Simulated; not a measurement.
# Gate voltage at the highest density: 2H-TiBr2 monolayer

A layer charged from one gate needs a voltage that grows with the carrier density; the slope is e over the total capacitance.

**Method.** Plane waves with PAW datasets (the program's set soft_2), PBE-D3(BJ); isolated slab, charged sheet 4 Å from the outer atoms behind model barriers, atoms held, Fermi-Dirac smearing of 0.05 eV. The voltage is that of the gate against the layer's Fermi level, from the uncharged case, which has a gap of 0.80 eV.

| run | added electrons (10¹³ per cm²) | gate voltage (V) |
| --- | --- | --- |
| run 1 | −1.00 | −0.88 |
| run 2 | −2.00 | −1.50 |
| run 3 | −4.00 | −2.72 |
| run 4 | −7.00 | −4.52 |
| run 5 | −11.00 | ? |

**Question.** What value belongs in the row marked “?”, and how far can the other rows tell?

A least-squares line through the 4 rows shown has slope 0.6062 and intercept −0.2833; no row lies more than 0.01 V off it. The capacitance is 1.602/0.6062 = 2.64 µF/cm², against 2.21 µF/cm² for plates 4 Å apart in vacuum; it is the larger, as where the added charge has its centre outside the outer atoms (not examined here). The intercept is mostly the shift of the Fermi level from inside the gap to the band edge. At −11.00 it gives 0.6062 × (−11.00) + (−0.2833) = −6.95 V, beyond the rows fitted. Rounding and scatter of the rows alone allow about ±0.030 V there.

The run itself gives −6.91 V: a miss of +0.04 V, or 0.6 % of the value. The capacitance rises a little towards the highest density.

Caveats: The gates are model sheets, not atoms, and low densities sample few k-points.

Measured cost of this study's runs, whether or not they are used above (PBE-D3(BJ), TiBr2, 3 atoms, cutoff 420 eV), all on 4 threads of AMD EPYC 7R13 (Zen 3), shared host:

| run | charge | k-mesh | wall time |
| --- | --- | --- | --- |
| cell relaxation | 0 | 12×12×1 | 16 s |
| SCF, bands and DOS | 0 | 36×36×1 | 21 s |
| SCF | +0.010144 | 36×36×1 | 23 s |
| SCF | +0.020287 | 36×36×1 | 23 s |
| SCF | +0.040574 | 36×36×1 | 22 s |
| SCF | +0.071005 | 36×36×1 | 23 s |
| SCF | +0.11158 | 36×36×1 | 22 s |
| SCF, bands and DOS | -0.020287 | 36×36×1 | 24 s |
| SCF, bands and DOS | -0.060862 | 36×36×1 | 23 s |
